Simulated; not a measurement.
```
I(V) of Au(111) + 1 layer Cd(0001) / 4.0 Å vacuum / Au(111)
1.0
     2.88376    0.00000    0.00000
    -1.44188    2.49741    0.00000
     0.00000    0.00000   67.76744
Au Cd
22 1
Direct
  0.00000 0.00000 0.10329
  0.33333 0.66667 0.13804
  0.66667 0.33333 0.17278
  0.00000 0.00000 0.20753
  0.33333 0.66667 0.24227
  0.66667 0.33333 0.27702
  0.00000 0.00000 0.31176
  0.33333 0.66667 0.34651
  0.66667 0.33333 0.38125
  0.00000 0.00000 0.41600
  0.33333 0.66667 0.45074
  0.33333 0.66667 0.54926
  0.66667 0.33333 0.58400
  0.00000 0.00000 0.61875
  0.33333 0.66667 0.65349
  0.66667 0.33333 0.68824
  0.00000 0.00000 0.72298
  0.33333 0.66667 0.75773
  0.66667 0.33333 0.79247
  0.00000 0.00000 0.82722
  0.33333 0.66667 0.86196
  0.66667 0.33333 0.89671
  0.66667 0.33333 0.49023
# method: plane-wave DFT, PBE, PAW files; density and current solved under bias between two reservoirs (Landauer), atoms on ideal sites; PAW set soft_1 (and 1 further level or step)
# program: unnamed code
# settings of one run: cutoff 420 eV, 8×8×1 k-mesh, Fermi-Dirac occupations, smearing width 0.1 eV, lead face Au(111), overlayer Cd(0001), overlayer layers 1, gap 4 A, plane to plane, PAW set soft 1
# cost: 1 run, 11 min in all on 4 threads of Arm Neoverse V1, shared host (the runs of this entry)
# notes: The program’s warnings: xc potential rough in thin density. On every other k-point the current differs by up to 9.2 % (at 0.5 V), a sign, though no proof, that the mesh serves. Spin-orbit coupling is left out, which matters for Au.
# conductance at 0 V: 2.1e14 S/m²
# current density at -1 V: -1.88e14 A/m²
# current density at -0.5 V: -1.00e14 A/m²
# current density at 0.5 V: 1.03e14 A/m²
# current density at 1 V: 1.98e14 A/m²
# voltage drop at 1 V: 0.875 V
```

[Logs are printed without paths, hosts, clocks, repeated set-up lines and the standing remarks that a program may print on its own settings, such as how far it seeks lower states.]

[Hosts, paths, dates, database ids (printed as entryN), source tags and the programs' standing remarks are cut or masked in the printed files.]
